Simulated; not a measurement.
# SiC (P6_3mc): modes against biaxial strain in the (0001) plane, that of a and b, part 2 of 4

Aim: how do the optical modes of SiC (P6_3mc) shift and split under this strain?

DFT LDA, scalar-relativistic, plane waves, PAW; PAW set soft_1.

So far: The starting structure; Bringing the structure to rest.

## Step 3: Tight relaxation

Phonons need small forces and stress, so the relaxation is finished with tight tolerances on 9×9×4 k points.

Input file input.yaml:

```yaml
crystal:
  lattice:
    - [3.0586963498, 0.0, 0.0]
    - [-1.5293481749, 2.6489087414, 0.0]
    - [0.0, 0.0, 10.0124291321]
  atoms:
    - { symbol: C, position: [0.6666666667, 0.3333333333, 0.7498056699] }
    - { symbol: C, position: [0.3333333333, 0.6666666667, 0.2498056699] }
    - { symbol: C, position: [0.0, 0.0, 0.5004458534] }
    - { symbol: C, position: [0.0, 0.0, 0.0004458534] }
    - { symbol: Si, position: [0.6666666667, 0.3333333333, 0.9378447734] }
    - { symbol: Si, position: [0.3333333333, 0.6666666667, 0.4378447734] }
    - { symbol: Si, position: [0.0, 0.0, 0.6879027033] }
    - { symbol: Si, position: [0.0, 0.0, 0.1879027033] }
kpoints:
  mp_grid: { grid: [9, 9, 4] }
hamiltonian:
  xc: lda
  pseudopotentials: { kind: paw, paw: { folder: soft_1 }, xc_functional: pbe }
scf:
  occupations: { method: fixed }
output:
  forces: true
  stress: true
  eigenvalues: true
  write_density: true
  write_potential: true
  elf: true
  volumetric_format: npy
relax:
  adjacent_minimum: "off"
  f_tol: 0.001
  max_steps: 60
  cell: { stress_tol: 0.01 }
```

Launch:

```
$ dft run input.yaml --threads 8 --pin off --max-ram 16384MiB --backend cpu --events-out ev --progress --plain --runs-dir out
```

Numbers of over 12 decimals in the logs are rounded to 6 here.

The log of the run:

```text
[...]
Crystal: 8 atoms, lattice volume = 81.123 Å³
Basis set: ecut = 420 eV, 1569 PW (Γ)
Bands: 24, of which v1, the nominal top of the filled ones, is band 16 counted from 1 (15 counted from 0)
Symmetry: 12 space group operations
[...]
k-points: 36 of 324 (time reversal used)
[...]
- [-1.529251, 2.648741, 0]
    - [0, 0, 10.012189]
  atoms:
    - { symbol: C, position: [0.666667, 0.333333, 0.749807] }
    - { symbol: C, position: [0.333333, 0.666667, 0.249807] }
    - { symbol: C, position: [0, 0, 0.500448] }
    - { symbol: C, position: [0, 0, 0.000448013] }
    - { symbol: Si, position: [0.666667, 0.333333, 0.937842] }
    - { symbol: Si, position: [0.333333, 0.666667, 0.437842] }
    - { symbol: Si, position: [0, 0, 0.687901] }
    - { symbol: Si, position: [0, 0, 0.187901] }
[key lines of the parts left out:]
SCF converged after 6 iterations
Free energy (F): -3408.830109 eV
Fermi energy:    9.568696 eV
P = ⅓ Tr σ = 0.0002 GPa (0.002 kbar)
```

The job ended after 7.9 s (8 threads of Arm Neoverse N1, shared host; peak memory 0.41 GiB).

Little changed from the start: no atom moved by 0.005 Å and no cell edge by 0.1 %.

This step gave:

| Item | Value |
| --- | --- |
| pressure | 2.11e-4 GPa |

Electrostatic potential energy in the ac plane at fractional y = 0.000, with atoms of C and Si within 0.2 Å of it. With pseudopotentials it is smooth inside the atoms' cores, unlike the true potential.

Ten even steps from '0' (-38 eV) to '9' (12 eV), each cell a mean:
```
0026888777888620
7789988777889987
9999998888899999
9999999999999999
8899999999999998
4457899999998754
5423689999986324
8632489999984236
2234789999987432
6778999999999877
3358999999999853
0004899999998400
0026888778888620
7789988777889987
9999998888899999
9999999999999999
8899999999999998
4457899999998754
5423689999986324
8632589999985236
3334789999987433
6778999999999877
3358999999999853
0004899999998400
```
Columns run along a (3.1 Å; values clipped at the 3rd and 97th percentile), rows up along c (10.0 Å). Atoms in or near the plane, at fractional coordinates: C at (0.00, 0.50), C at (0.00, 0.00), Si at (0.00, 0.69), Si at (0.00, 0.19).

Valence density in the ac plane at fractional y = 0.000, with atoms of C and Si within 0.2 Å of it. It is the smooth field of the valence electrons, not physical close to the nuclei.

Values in e/Å³, 24 rows by 16 columns, each cell a mean:
```
1.6 1.6 1.5 1.2 0.8 0.6 0.4 0.3 0.3 0.3 0.4 0.6 0.8 1.2 1.5 1.6
0.8 0.8 0.7 0.6 0.5 0.4 0.3 0.3 0.3 0.3 0.3 0.4 0.5 0.6 0.7 0.8
0.2 0.2 0.2 0.2 0.2 0.2 0.2 0.2 0.2 0.2 0.2 0.2 0.2 0.2 0.2 0.2
0.1 0.1 0.1 0.1 0.2 0.2 0.2 0.2 0.2 0.2 0.2 0.2 0.2 0.1 0.1 0.1
0.2 0.2 0.2 0.2 0.2 0.3 0.3 0.3 0.3 0.3 0.3 0.3 0.2 0.2 0.2 0.2
0.2 0.3 0.3 0.4 0.4 0.4 0.5 0.5 0.5 0.5 0.5 0.4 0.4 0.4 0.3 0.3
0.2 0.2 0.3 0.4 0.5 0.5 0.5 0.5 0.5 0.5 0.5 0.5 0.5 0.4 0.3 0.2
0.1 0.2 0.2 0.3 0.4 0.4 0.4 0.3 0.3 0.3 0.4 0.4 0.4 0.3 0.2 0.2
0.4 0.4 0.4 0.4 0.3 0.2 0.2 0.2 0.2 0.2 0.2 0.2 0.3 0.4 0.4 0.4
0.9 0.8 0.7 0.5 0.3 0.2 0.1 0.1 0.1 0.1 0.1 0.2 0.3 0.5 0.7 0.8
1.5 1.4 1.1 0.8 0.5 0.3 0.2 0.2 0.1 0.2 0.2 0.3 0.5 0.8 1.1 1.4
1.6 1.7 1.6 1.2 0.8 0.5 0.4 0.3 0.2 0.3 0.4 0.5 0.8 1.2 1.6 1.7
1.6 1.6 1.5 1.1 0.8 0.6 0.4 0.3 0.3 0.3 0.4 0.6 0.8 1.1 1.5 1.6
0.8 0.8 0.7 0.6 0.5 0.4 0.3 0.3 0.3 0.3 0.3 0.4 0.5 0.6 0.7 0.8
0.2 0.2 0.2 0.2 0.2 0.2 0.2 0.2 0.2 0.2 0.2 0.2 0.2 0.2 0.2 0.2
0.1 0.1 0.1 0.1 0.2 0.2 0.2 0.2 0.2 0.2 0.2 0.2 0.2 0.1 0.1 0.1
0.2 0.2 0.2 0.2 0.2 0.3 0.3 0.3 0.3 0.3 0.3 0.3 0.2 0.2 0.2 0.2
0.2 0.3 0.3 0.4 0.4 0.4 0.5 0.5 0.5 0.5 0.5 0.4 0.4 0.4 0.3 0.3
0.2 0.2 0.3 0.4 0.5 0.5 0.5 0.5 0.5 0.5 0.5 0.5 0.5 0.4 0.3 0.2
0.2 0.2 0.2 0.3 0.4 0.4 0.4 0.3 0.3 0.3 0.4 0.4 0.4 0.3 0.2 0.2
0.4 0.4 0.4 0.4 0.3 0.2 0.2 0.2 0.2 0.2 0.2 0.2 0.3 0.4 0.4 0.4
0.9 0.8 0.7 0.5 0.3 0.2 0.1 0.1 0.1 0.1 0.1 0.2 0.3 0.5 0.7 0.8
1.6 1.4 1.1 0.8 0.5 0.3 0.2 0.2 0.1 0.2 0.2 0.3 0.5 0.8 1.1 1.4
1.6 1.7 1.6 1.2 0.8 0.5 0.4 0.3 0.2 0.3 0.4 0.5 0.8 1.2 1.6 1.7
```
Columns run along a (3.1 Å), rows up along c (10.0 Å). Atoms in or near the plane, at fractional coordinates: C at (0.00, 0.50), C at (0.00, 0.00), Si at (0.00, 0.69), Si at (0.00, 0.19).

ELF in the ac plane at fractional y = 0.000, with atoms of C and Si within 0.2 Å of it. It is the smooth field of the valence electrons, not physical close to the nuclei.

Values, 24 rows by 16 columns, each cell a mean:
```
0.24 0.37 0.65 0.82 0.85 0.83 0.71 0.49 0.37 0.49 0.71 0.83 0.85 0.82 0.65 0.37
0.63 0.66 0.71 0.74 0.74 0.69 0.56 0.38 0.30 0.38 0.56 0.69 0.74 0.74 0.71 0.66
0.33 0.33 0.33 0.34 0.34 0.33 0.32 0.30 0.29 0.30 0.32 0.33 0.34 0.34 0.33 0.33
0.07 0.08 0.09 0.12 0.17 0.25 0.34 0.42 0.45 0.42 0.34 0.25 0.17 0.12 0.09 0.08
0.15 0.17 0.23 0.30 0.38 0.45 0.51 0.54 0.55 0.54 0.51 0.45 0.38 0.30 0.23 0.17
0.20 0.26 0.41 0.59 0.68 0.70 0.69 0.66 0.64 0.66 0.69 0.70 0.68 0.59 0.41 0.26
0.25 0.25 0.36 0.60 0.77 0.81 0.78 0.72 0.70 0.72 0.78 0.81 0.77 0.60 0.36 0.25
0.39 0.30 0.24 0.36 0.56 0.66 0.65 0.60 0.57 0.60 0.65 0.66 0.56 0.36 0.24 0.30
0.59 0.56 0.49 0.43 0.39 0.33 0.27 0.22 0.21 0.22 0.27 0.33 0.39 0.43 0.49 0.56
0.92 0.90 0.86 0.75 0.56 0.34 0.17 0.09 0.07 0.09 0.17 0.34 0.56 0.75 0.86 0.90
0.70 0.73 0.76 0.76 0.68 0.54 0.34 0.18 0.13 0.18 0.34 0.54 0.68 0.76 0.76 0.73
0.07 0.16 0.49 0.73 0.78 0.74 0.59 0.39 0.29 0.39 0.59 0.74 0.78 0.73 0.49 0.16
0.25 0.37 0.64 0.81 0.85 0.83 0.70 0.48 0.37 0.48 0.70 0.83 0.85 0.81 0.64 0.37
0.62 0.65 0.71 0.74 0.74 0.69 0.56 0.38 0.30 0.38 0.56 0.69 0.74 0.74 0.71 0.65
0.32 0.33 0.33 0.34 0.34 0.33 0.32 0.30 0.29 0.30 0.32 0.33 0.34 0.34 0.33 0.33
0.07 0.07 0.09 0.11 0.16 0.24 0.34 0.42 0.45 0.42 0.34 0.24 0.16 0.11 0.09 0.07
0.15 0.17 0.23 0.30 0.38 0.46 0.51 0.54 0.55 0.54 0.51 0.46 0.38 0.30 0.23 0.17
0.21 0.26 0.42 0.59 0.68 0.71 0.69 0.66 0.64 0.66 0.69 0.71 0.69 0.59 0.41 0.26
0.25 0.25 0.35 0.59 0.77 0.81 0.78 0.72 0.70 0.72 0.77 0.81 0.77 0.59 0.35 0.25
0.39 0.30 0.24 0.37 0.56 0.65 0.64 0.59 0.56 0.59 0.64 0.65 0.56 0.37 0.24 0.30
0.59 0.56 0.49 0.43 0.39 0.35 0.28 0.23 0.22 0.23 0.28 0.35 0.39 0.43 0.49 0.56
0.91 0.90 0.85 0.74 0.56 0.34 0.17 0.09 0.07 0.09 0.17 0.34 0.56 0.74 0.85 0.90
0.72 0.74 0.77 0.76 0.68 0.54 0.34 0.18 0.13 0.18 0.34 0.54 0.68 0.76 0.77 0.74
0.06 0.14 0.47 0.73 0.78 0.74 0.59 0.39 0.29 0.39 0.59 0.74 0.78 0.73 0.47 0.14
```
Columns run along a (3.1 Å), rows up along c (10.0 Å). Atoms in or near the plane, at fractional coordinates: C at (0.00, 0.50), C at (0.00, 0.00), Si at (0.00, 0.69), Si at (0.00, 0.19).

The largest force component left is 0.18 meV/Å and the pressure is 0.000 GPa, within the tolerances set. The cell now holds 10.14 Å³/atom.

## Step 4: Modes at rest

The modes at rest are the reference of the series, and the response to a field gives the dielectric tensor and the Born charges.

Input file input.yaml:

```yaml
crystal:
  lattice:
    - [3.058502785, 0.0, 0.0]
    - [-1.5292513925, 2.6487411094, 0.0]
    - [0.0, 0.0, 10.0121891116]
  atoms:
    - { symbol: C, position: [0.6666666667, 0.3333333333, 0.7498074219] }
    - { symbol: C, position: [0.3333333333, 0.6666666667, 0.2498074219] }
    - { symbol: C, position: [0.0, 0.0, 0.5004480133] }
    - { symbol: C, position: [0.0, 0.0, 0.0004480133] }
    - { symbol: Si, position: [0.6666666667, 0.3333333333, 0.9378423055] }
    - { symbol: Si, position: [0.3333333333, 0.6666666667, 0.4378423055] }
    - { symbol: Si, position: [0.0, 0.0, 0.6879012593] }
    - { symbol: Si, position: [0.0, 0.0, 0.1879012593] }
kpoints:
  mp_grid: { grid: [9, 9, 4] }
hamiltonian:
  xc: lda
  pseudopotentials: { kind: paw, paw: { folder: soft_1 }, xc_functional: pbe }
scf:
  occupations: { method: fixed }
output:
  eigenvalues: true
phonons:
  method: dfpt
  dielectric: true
  rigid_motions: translations
```

The log of the run:

```text
[...]
Crystal: 8 atoms, lattice volume = 81.111 Å³
Basis set: ecut = 420 eV, 1569 PW (Γ), exchange–correlation on 48×48×144 points (8 copies of the dense FFT grid, shifted against one another)
Bands: 24, of which v1, the nominal top of the filled ones, is band 16 counted from 1 (15 counted from 0)
Symmetry: 12 space group operations
k-points: 95 of 324 (irreducible under 2 space group operations, time reversal used)
[...]
SCF iter   1: F=—  HF=-3415.217628 eV  |F-HF|=—  |Δ(HF+E_count)|=         —  Δρ=1.42e-1  dr2=1.96e1  ethr=3.10e-3  ⟨swp⟩=5.0  Hψ=10623  notcnv=0  defer=503
[...]
SCF iter  10: F=-3408.830110 eV  HF=-3408.830110 eV  |F-HF|=1.23e-11  |Δ(HF+E_count)|=  3.16e-10  Δρ=3.73e-7  dr2=4.75e-11  ethr=1.00e-12  ⟨swp⟩=16.9  Hψ=18792  notcnv=0
SCF 1 converged in 10 iterations: F = -3408.830110 eV  dr2 = 4.75e-11
[...]
NSCF: frozen V_eff on 4 k-points
DFPT response loops at Γ: preconditioner auto → Resta (q_TF=auto, 2.337 Å⁻¹)  ε∞=5.1 (no band partly filled); β = 1.00, the filter's whole step (`scf.mixing.beta` (0.50) is not read by the response loops at its default; to damp them type it under 1.00, their step now; it binds the ground state too); Broyden in place of MSR1
── the response to a field inside a basis, on 10×10×4 k-points: an SCF that follows is theirs, and a resumed run solves both again ──
Bands: 17, of which v1, the nominal top of the filled ones, is band 16 counted from 1 (15 counted from 0)
k-points: 60 of 400 (irreducible under 4 space group operations, time reversal used)
[...]
Eigensolver: Dense (60 Hₖ)
SCF iter   1: F=—  HF=-3408.820176 eV  |F-HF|=—  |Δ(HF+E_count)|=         —  Δρ=1.29e-4  dr2=3.17e-6  ethr=1.00e-1
[...]
SCF iter   3: F=-3408.820176 eV  HF=-3408.820176 eV  |F-HF|=3.47e-8  |Δ(HF+E_count)|=   2.54e-7  Δρ=4.08e-6  dr2=4.02e-8  ethr=2.17e-9
SCF 1 converged in 3 iterations: F = -3408.820176 eV  dr2 = 4.02e-8
[...]
SCF converged after 10 iterations
Free energy (F): -3408.830110 eV
[...]
Internal energy: -3408.830110 eV  (E = F + TS)
E sigma→0 (E₀):  -3408.830110 eV
Fermi energy:    9.568696 eV
[...]
--- Band table (eV; the first three rows and the last of 95) ---
  k-point 0: bands = [... 12 lower, 8.9799, 9.5162, 9.5687, 9.5687, 14.7797, 15.3497, 15.9893, 16.0986, ... 4 higher]
  k-point 1: bands = [... 12 lower, 9.1517, 9.1517, 9.5127, 9.5127, 14.8327, 15.2031, 16.1759, 16.3544, ... 4 higher]
  k-point 2: bands = [... 12 lower, 9.3605, 9.3605, 9.3605, 9.3605, 14.9843, 14.9843, 16.4673, 16.4673, ... 4 higher]
  k-point 94: bands = [... 12 lower, 6.3084, 6.3084, 8.1604, 8.1604, 13.8205, 13.8205, 15.0823, 15.0823, ... 4 higher]
--- Phonons (Γ-DFPT): 8 representative perturbations + reference, on 95 of 324 k-points (Σ response iterations 24) ---
  k mesh reduced under 2 symmetry operations, with k and −k counted as one. Each operation leaves every solved perturbation unchanged. A smaller set is not considered because the run solves the response to a homogeneous field
  ASR residual: 1.448e-4 → 0.000e0 eV/Å²; symmetrization residual: 4.041e-6 eV/Å²
  ASR residual per site (eV/Å²): 1.45e-4 1.45e-4 5.88e-5 5.88e-5 2.03e-5 2.03e-5 1.31e-4 1.31e-4
  Γ frequencies (cm⁻¹): 0.00 0.00 0.00 191.54 191.54 199.45 199.45 258.56 258.56 400.09 408.19 607.61 772.76 772.76 780.86 780.86 784.35 788.84 788.84 799.89 799.89 840.24 914.40 923.54
  ε∞ (high-frequency dielectric tensor):
        6.954863     0.000000     0.000000
        0.000000     6.954863    -0.000000
        0.000000    -0.000000     7.255376
  ε⁰ (static dielectric tensor: ions relaxed, cell fixed):
       10.267479     0.000000    -0.000000
        0.000000    10.267479     0.000000
       -0.000000     0.000000    10.952956
  ε⁰ − ε∞ (ionic part):
        3.312615     0.000000    -0.000000
        0.000000     3.312615     0.000000
       -0.000000     0.000000     3.697580
  softest optical mode at Γ: 191.54 cm⁻¹; the repairs (sum rule, projections) moved no ω² at Γ by more than (2.34 cm⁻¹)²
  Born effective charges Z* (e; rows j = field, columns β = displacement):
    site 0:
        -2.73158   -0.00000    0.00000
         0.00000   -2.73158    0.00000
         0.00000   -0.00000   -2.77082
    site 1:
        -2.73158    0.00000    0.00000
        -0.00000   -2.73158   -0.00000
        -0.00000   -0.00000   -2.77082
    site 2:
        -2.68924    0.00000   -0.00000
         0.00000   -2.68924   -0.00000
         0.00000   -0.00000   -2.84133
    site 3:
        -2.68924    0.00000    0.00000
         0.00000   -2.68924    0.00000
        -0.00000    0.00000   -2.84133
    site 4:
         2.70589   -0.00000   -0.00000
        -0.00000    2.70589   -0.00000
         0.00000    0.00000    2.66574
    site 5:
         2.70589   -0.00000   -0.00000
        -0.00000    2.70589   -0.00000
        -0.00000   -0.00000    2.66574
    site 6:
         2.71493   -0.00000   -0.00000
        -0.00000    2.71493   -0.00000
         0.00000    0.00000    2.94641
    site 7:
         2.71493   -0.00000   -0.00000
        -0.00000    2.71493    0.00000
         0.00000    0.00000    2.94641
  Z* charge neutrality: 9.572e-3 e pre-enforcement
  solved inside a basis spanned on kpoints, on 10×10×4 k-points, its susceptibility summed on 14×14×4: ε∞ is read to err by 2.6e-2, Z* by 1.6e-2 e (field_mesh: kpoints solves on kpoints); Z* is corrected for what the basis lacks
  optical modes at Γ without the LO–TO term, one row a degenerate level:
      ω (cm⁻¹)  modes    IR ((D/Å)²/amu)
        191.54      2             0.0000
        199.45      2             0.0000
        258.56      2             0.0033
        400.09      1             0.0000
        408.19      1             0.0000
        607.61      1             0.1627
        772.76      2             0.0812
[...]
optical modes at Γ + LO–TO along q̂ = [1.0000, 0.0000, 0.0000]:
      ω (cm⁻¹)  modes    IR ((D/Å)²/amu)
[...]
optical modes at Γ + LO–TO along q̂ = [0.0000, 1.0000, 0.0000]:
      ω (cm⁻¹)  modes    IR ((D/Å)²/amu)
[...]
optical modes at Γ + LO–TO along q̂ = [0.0000, 0.0000, 1.0000]:
      ω (cm⁻¹)  modes    IR ((D/Å)²/amu)
[...]
258.56      2             0.0033
        400.09      1             0.0000
        408.19      1             0.0000
        607.82      1             0.0315
        772.76      2             0.0812
        780.86      2             0.0000
        788.84      2             0.0000
        799.89      2           161.0871
        839.93      1             0.0575
        914.40      1             0.0000
        923.54      1             0.0000
        963.73      1            86.3561
```

The job ended after 66 s (8 threads; peak memory 1 GiB; 8 min of CPU time).

This step gave:

```yaml
sum_rule_residual_before_enforcement: 1.45e-4 eV/Å²
miss_of_the_charge_sum_rule: 0.009572 e
estimated_error_of_the_dielectric_tensor: 0.02628
estimated_error_of_the_born_charges: 0.01639 e
point_group: 6mm
highest_optical_mode_at_the_zone_centre_no_lo_to_term: 923.5 cm⁻¹
lowest_optical_zone_centre_mode: 191.5 cm⁻¹
mean_high_frequency_dielectric_constant: 7.055
largest_born_charge_third_of_the_trace: 2.792 e
mean_static_dielectric_constant: 10.50
top_of_the_zone_centre_spectrum_with_the_field: 971.9 cm⁻¹
```

Without the LO-TO term. Patterns of degenerate modes are one choice out of their space. The modes at Γ (shares of kinetic energy by element, %):

```tsv
mode	frequency (cm⁻¹)	symmetry	C %	Si %
1	0.0	acoustic	30	70
2	0.0	acoustic	30	70
3	0.0	acoustic	30	70
4	191.5	E2	28	72
5	191.5	E2	28	72
6	199.4	E2	27	73
7	199.4	E2	27	73
8	258.6	E1	26	74
9	258.6	E1	26	74
10	400.1	B1	24	76
11	408.2	B1	24	76
12	607.6	A1	0	100
13	772.8	E1	74	26
14	772.8	E1	74	26
15	780.9	E2	72	28
16	780.9	E2	72	28
17	784.4	A1	70	30
18	788.8	E2	73	27
19	788.8	E2	73	27
20	799.9	E1	70	30
21	799.9	E1	70	30
22	840.2	A1	100	0
23	914.4	B1	76	24
24	923.5	B1	76	24
```

Displacements in mode 4 (191.5 cm⁻¹), the largest set to 1:
```
C1  -0.01 -0.30  0.00
C2   0.01  0.30  0.00
C3  -0.04 -0.99  0.00
C4   0.04  0.99  0.00
Si5  0.04  1.00  0.00
Si6 -0.04 -1.00  0.00
Si7 -0.02 -0.44  0.00
Si8  0.02  0.44  0.00
```

Displacements in mode 24 (923.5 cm⁻¹), the largest set to 1:
```
C1   0.00  0.00  0.30
C2   0.00  0.00 -0.30
C3   0.00  0.00  1.00
C4   0.00  0.00 -1.00
Si5  0.00  0.00  0.20
Si6  0.00  0.00 -0.20
Si7  0.00  0.00 -0.33
Si8  0.00  0.00  0.33
```

Optical modes at the zone centre, without and with the macroscopic field of the longitudinal modes; each column is sorted by frequency, so a row need not hold one and the same mode. Modes with and without the field, by row:

```tsv
rank among optical modes	no field (cm⁻¹)	q along (1, 0, 0) (cm⁻¹)	q along (0, 0, 1) (cm⁻¹)
1	191.5	191.5	191.5
2	191.5	191.5	191.5
3	199.4	199.4	199.4
4	199.4	199.4	199.4
5	258.6	258.6	258.6
6	258.6	258.6	258.6
7	400.1	400.1	400.1
8	408.2	408.2	408.2
9	607.6	607.6	607.8
10	772.8	772.8	772.8
11	772.8	772.8	772.8
12	780.9	780.9	780.9
13	780.9	780.9	780.9
14	784.4	784.4	788.8
15	788.8	788.8	788.8
16	788.8	788.8	799.9
17	799.9	799.9	799.9
18	799.9	840.2	839.9
19	840.2	914.4	914.4
20	914.4	923.5	923.5
21	923.5	971.9	963.7
```

Born charge (rows field, columns displacement) (e), principal values of the symmetric part by kind of site:

```tsv
atom	atoms with these values	low	middle	high	mean
C1	2	-2.77	-2.73	-2.73	-2.74
C3	2	-2.84	-2.69	-2.69	-2.74
Si5	2	2.67	2.71	2.71	2.69
Si7	2	2.71	2.71	2.95	2.79
```

In full for C1:

```
-2.73  0.00  0.00
 0.00 -2.73  0.00
 0.00  0.00 -2.77
```

High-frequency dielectric tensor:

```
6.95 0.00 0.00
0.00 6.95 0.00
0.00 0.00 7.26
```

Static dielectric tensor (ions relaxed, fixed cell):

```
10.27  0.00  0.00
 0.00 10.27  0.00
 0.00  0.00 10.95
```

Transverse modes. Infrared lines, with heights relative to the strongest:

```tsv
position (cm⁻¹)	label	relative intensity
192	E2	0.0
199	E2	0.0
259	E1	0.0
400	B1	0.0
408	B1	0.0
608	A1	0.1
773	E1	0.1
781	E2	0.0
784	A1	53
789	E2	0.0
800	E1	100
840	A1	0.2
914	B1	0.0
924	B1	0.0
```

Before it was imposed, the acoustic sum rule was missed by 1.4e-4 eV/Å² and the charge sum rule by 0.0096 e. Small misses are needed for a sound result but don't prove that mesh and cutoff are converged. The lowest optical mode is real, 192 cm⁻¹.

(Part 2 of 4 ends here.)

[Logs are printed without paths, hosts, clocks, repeated set-up lines and the standing remarks that a program may print on its own settings, such as how far it seeks lower states.]

[Hosts, paths, dates, database ids (printed as entryN), source tags and the programs' standing remarks are cut or masked in the printed files.]
